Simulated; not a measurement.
# Equilibrium shape and Gibbs–Thomson shift of a small platinum crystal

I want a hand check on the shape of a supported platinum particle. The mix of faces fixes which surface sites a catalyst offers, and the rise of the chemical potential drives small particles to lose atoms to larger ones. I take a free, clean crystal with sharp edges and only the (100), (110) and (111) families. The particle is large enough that I count face energy alone and leave out edge and corner atoms.

| quantity | symbol | value | unit | origin |
| --- | --- | --- | --- | --- |
| surface energy of (100), intercept of E(N) over unrelaxed slabs | γ_100 | 1.76 | J/m² | computed [1] |
| surface energy of (110), intercept of E(N) over unrelaxed slabs | γ_110 | 1.95 | J/m² | computed [1] |
| surface energy of (111), intercept of E(N) over unrelaxed slabs | γ_111 | 1.40 | J/m² | computed [1] |
| volume an atom | Ω | 15.06 | Å³ | from the measured lattice constant |
| distance of the (111) faces from the centre | h | 8 | nm | chosen condition |
| temperature | T | 800 | K | chosen condition |

[1] Computed: unnamed code, plane-wave DFT, PBE, built-in PAW.

Constants: e = 1.6022×10⁻¹⁹ C; k_B = 8.6173×10⁻⁵ eV/K.

The surface energies come from PBE slabs with the atoms held at the bulk positions of the measured lattice. PBE's own equilibrium lattice is slightly larger, so for this functional the slabs are compressed. That shifts each surface energy, and also their ratios unless all faces respond alike; I have no slabs at the PBE lattice constant to show by how much. The intercepts depend on the slab thicknesses fitted as well: for (111) another choice can change the last digit given. The size h is the distance h₁₁₁ from the centre to a (111) face.

## From surface energy to distances

Let face i lie at distance hᵢ from the centre and have area Aᵢ. I minimise

F = Σᵢ γᵢAᵢ

at fixed volume V. Moving face j outward by dhⱼ adds a slab of volume Aⱼ dhⱼ, so

∂V/∂hⱼ = Aⱼ, and therefore ∂Aᵢ/∂hⱼ = ∂Aⱼ/∂hᵢ.

With a multiplier λ for the volume, the condition for a stationary F is

Σᵢ γᵢ ∂Aᵢ/∂hⱼ = λAⱼ.

Areas scale as the square of all distances together. Euler's theorem and the symmetry above then give

Σᵢ hᵢ ∂Aᵢ/∂hⱼ = 2Aⱼ.

The two lines agree for every j if

γᵢ = λhᵢ/2.

This is Wulff's rule; that the stationary shape is the minimum follows from the Brunn–Minkowski inequality. A plane that misses the body has no area and drops out.

## Which faces appear

The distances stand in the ratios of the energies:

r = γ₁₀₀/γ₁₁₁ = 1.76/1.40 = 1.257

q = γ₁₁₀/γ₁₁₁ = 1.95/1.40 = 1.393

The eight (111) planes bound the octahedron

|x| + |y| + |z| = √3 h.

Its corners lie at √3 h along ⟨100⟩, and the midpoints of its edges at √(3/2) h along ⟨110⟩. Since r is below √3, the (100) planes cut the corners. Since q exceeds √(3/2), about 1.2, the (110) planes pass outside the edges and those faces are absent. The corner cuts leave the edge midpoints in place, because r is also above √3/2.

The same limit has a second meaning. A (110) plane broken up into (111) ridges has √(3/2) times its flat area, so a flat (110) face with this q would gain by faceting. Clean Pt(110) does form small ridges of this kind, by losing alternate rows of atoms. Whether that reconstructed face could appear depends on the energy of its ridges and valleys, which the flat slab doesn't contain.

## How the area is shared

In units of h, the depth of each corner cut is

t = √3 − r = √3 − 1.257 = 0.475

At this depth the section is the square |y| + |z| ≤ t, with diagonal 2t, side √2 t and area 2t². Six corners give

A₁₀₀ = 6 × 2t² = 6 × 2 × 0.475² = 2.71 h²

Each octahedron face is an equilateral triangle of side √6, and each of its three corners loses a triangle of side √2 t:

A₁₁₁ = 8 × (√3/4) × (6 − 3 × 2t²)

A₁₁₁ = 8 × (√3/4) × (6 − 3 × 2 × 0.475²) = 16.10 h²

The (100) share is

x₁₀₀ = 100 × 2.71/(2.71 + 16.10) = 14.4 %

To check the geometry I use a numerical construction with all three families. It can be repeated by setting all 26 planes at distances proportional to their energies, finding the intersections of three planes that lie outside none of the others, and measuring the polygon these vertices make on each plane.

Shares of area in the full construction (numerical Wulff construction):

| face | share (%) |
| --- | --- |
| (111) | 85.6 |
| (100) | 14.4 |
| (110) | 0 |

The mean surface energy, needed for the total energy of the particle, is

γ̄ = (2.71 × 1.76 + 16.10 × 1.40)/(2.71 + 16.10)

γ̄ = 27.31/18.81 = 1.45 J/m²

## The rise of the chemical potential

The multiplier is λ = dF/dV, and one added atom brings the volume Ω. Hence

Δμ = λΩ = 2γᵢΩ/hᵢ,

the same for every face present. With the (111) values, and 1 Å³ = 10⁻³⁰ m³,

Δμ = 2 × 1.40 J/m² × 15.06×10⁻³⁰ m³/(8×10⁻⁹ m)

Dividing by 1.6022×10⁻¹⁹ J/eV and multiplying by 1000 gives

Δμ = 32.9 meV per atom

For an ideal vapour or a dilute solution of single atoms, μ contains k_BT ln p, with p read as concentration in the solution. At 800 K equilibrium therefore requires

p/p∞ = exp(Δμ/k_BT)

p/p∞ = exp[0.0329/(8.6173×10⁻⁵ × 800)] = 1.61

## A check on the energy ratio

The shape rests on r, so I also estimate r without the slabs. The bonding energy of a d band follows its width, which grows roughly as the square root of the number of neighbours Z. I keep nearest neighbours only, so that just the top layer counts:

γ ∝ (1 − √(Z/12))/A

An atom keeps 8 neighbours in (100) and 9 in (111). The areas per atom are a²/2 and √3a²/4, where a is the cubic lattice constant, so

r_bb = [(1 − √(8/12))/(1 − √(9/12))] × √3/2 = 1.19

| quantity | model | reference value | unit | model less reference |
| --- | --- | --- | --- | --- |
| share of (100) | 14.4 | 14.4 (a) | % | 0 |
| mean surface energy | 1.45 | 1.45 (a) | J/m² | 0 (+0.0 %) |
| ratio of (100) to (111), broken bonds | 1.19 | 1.26 (b) | – | −0.070 (−5.6 %) |

(a) Numerical Wulff construction with all three families of faces and the same energies.

(b) Full calculation: the ratio of the slab values in the data.

The agreement in share and mean energy verifies my geometry only, since both constructions use the same energies. The neighbour count is an independent test, and it falls 5.6 % below the slab ratio, more than rounding explains. Not all of this need be the model's fault. The lattice constant cancels from r_bb, whereas the slab ratio may shift with the compression of the lattice and with the thicknesses fitted.

Second neighbours don't repair this. Per unit area (100) cuts fewer of them than (111), so an added attraction between them would lower the ratio further. The repulsion between atoms, which I left out, has the right sign. It is linear in Z and subtracts from the bonding term, and its own ratio between the faces, 2/√3, is smaller than r_bb; subtracting it raises the result. But the full calculation speaks against it as the whole explanation. In a free (111) monolayer, where an atom has 6 neighbours, the energy per atom above the bulk is roughly 1.8 times that in a two-layer slab, where it has 9. The square root alone gives about 2.2, and subtracting the repulsion raises that further from the calculated value. A square root with a linear repulsion therefore doesn't describe platinum over this range of neighbour counts. I assign the miss neither to a single missing term nor to the model alone.

## Using the numbers

For a catalyst I would use the share to estimate how many (100) sites a particle offers. Because t is a small difference and the area goes as t², a one per cent rise in r removes nearly one percentage point of (100). An uncertainty of 5 % in r thus spans roughly 10 to 20 %. The 5 % is an assumed margin, not a measured error, since I don't know how far the compressed lattice moves r. Relaxation favours the more open face, and clean Pt(100) also lowers its energy by forming a denser, nearly hexagonal top layer; both push the share upwards. Adsorbates can shift it either way, a support truncates the particle, and rounded edges at temperature take area from the flat faces. The result supports a design that needs mainly (111) with a minority of (100), but not one that depends on a few points of share.

For ripening I would use Δμ, which doubles when h is halved. PBE makes the surface energies of such metals too low, perhaps by some tens of per cent. Holding the slabs at the smaller measured lattice probably lowers γ₁₁₁ further, because a clean platinum surface is under tension and compression relieves part of it. Δμ is low in proportion to the combined error, which I can't divide between the two causes. Raising γ₁₁₁ by half would take the pressure factor to about 2. The order in which particles shrink survives that error. A predicted rate can usually bear it too, since an error of 0.1 eV in the barrier for detaching an atom changes the rate about fourfold at this temperature.

Wall times in the study that this comes from, which may hold more runs than are used here (SCF, PBE, Pt, cutoff 420 eV):

| atoms | k-mesh | hardware | runs | wall time |
| --- | --- | --- | --- | --- |
| 1 | 15×15×1 to 17×17×1 | 2 threads of Arm Neoverse N1, shared host | 2 | 7.3 to 12 s each |
| 2 | 15×15×1 to 17×17×1 | 2 threads of Arm Neoverse N1, shared host | 2 | 12 to 13 s each |
| 3 | 15×15×1 to 17×17×1 | 2 threads of Arm Neoverse N1, shared host | 2 | 22 to 28 s each |
| 4 | 15×15×1 to 17×17×1 | 2 threads of Arm Neoverse N1, shared host | 2 | 33 to 43 s each |
| 5 | 15×15×1 to 17×17×1 | 2 threads of Arm Neoverse N1, shared host | 2 | 39 to 70 s each |
| 6 | 11×15×1 to 17×17×1 | 2 threads of Arm Neoverse N1, shared host | 3 | 51 s to 3.3 min each |
| 8 | 11×15×1 to 17×17×1 | 2 threads of Arm Neoverse N1, shared host | 3 | 98 s to 5.2 min each |
| 10 | 11×15×1 to 17×17×1 | 2 threads of Arm Neoverse N1, shared host | 3 | 2.7 to 5.5 min each |
| 13 | 11×15×1 to 17×17×1 | 2 threads of Arm Neoverse N1, shared host | 3 | 4.7 to 8 min each |
| 1 | 11×15×1 | 2 threads of Arm Neoverse N1, overloaded host | 1 | 30 s |
| 2 | 11×15×1 | 2 threads of Arm Neoverse N1, overloaded host | 1 | 53 s |
| 3 | 11×15×1 | 2 threads of Arm Neoverse N1, overloaded host | 1 | 85 s |
| 4 | 11×15×1 | 2 threads of Arm Neoverse N1, overloaded host | 1 | 11 min |
| 5 | 11×15×1 | 2 threads of Arm Neoverse N1, overloaded host | 1 | 12 min |
